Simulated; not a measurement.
# The potential step between two gates: 1T-SiS2 under 2H-WSe2, AB

Two oppositely charged gates put a neutral stack in a displacement field D. The voltage between them is D/ε₀ times an electrical distance, shorter than the real one because the stack screens.

Set-up. Plane waves with PAW datasets (the program's set soft_2), PBE-D3(BJ); isolated slab, charged sheets 4 Å from the outer atoms behind model barriers, atoms held. Voltages count from the uncharged case.

```tsv
run	D/ε₀ (V/nm)	step in an electron's potential, upper less lower gate (eV)
run 1	−3.619	−2.519
run 2	−1.810	−1.256
run 3	0.000	0.000
run 4	1.810	1.224
run 5	3.619	2.403
run 6	5.428	?
```

Q: Estimate the withheld value from the rows shown.

A least-squares line through the 5 rows shown has slope 0.6810 and intercept −0.0296; no row lies more than 0.032 eV off it. The size of the slope, 0.681 nm, is the electrical distance; the sheets are 1.704 nm apart, and screening reaches beyond the outer atoms. At 5.428 it gives 0.6810 × 5.428 + (−0.0296) = 3.667 eV, beyond the rows fitted. Rounding and scatter of the rows alone allow about ±0.048 eV there.

The run itself gives 3.558 eV: a miss of −0.109 eV, or 3.1 % of the value. Screening changes with the field.

Caveats: The gates are model sheets, not atoms. Spin-orbit coupling is left out, which changes the bands of elements this heavy.

Wall times in the study that this comes from, which may hold more runs than are used here (PBE-D3(BJ), SiWSe2S2, 6 atoms, cutoff 420 eV), all on 4 threads of AMD EPYC 9R14 (Zen 4), shared host:

| run | k-mesh | runs | wall time |
| --- | --- | --- | --- |
| cell relaxation | 12×12×1 | 1 | 59 s |
| SCF, bands and DOS | 24×24×1 | 3 | 31 to 32 s each |
| SCF and bands | 24×24×1 | 3 | 32 to 34 s each |

[Logs are printed without paths, hosts, clocks, repeated set-up lines and the standing remarks that a program may print on its own settings, such as how far it seeks lower states.]
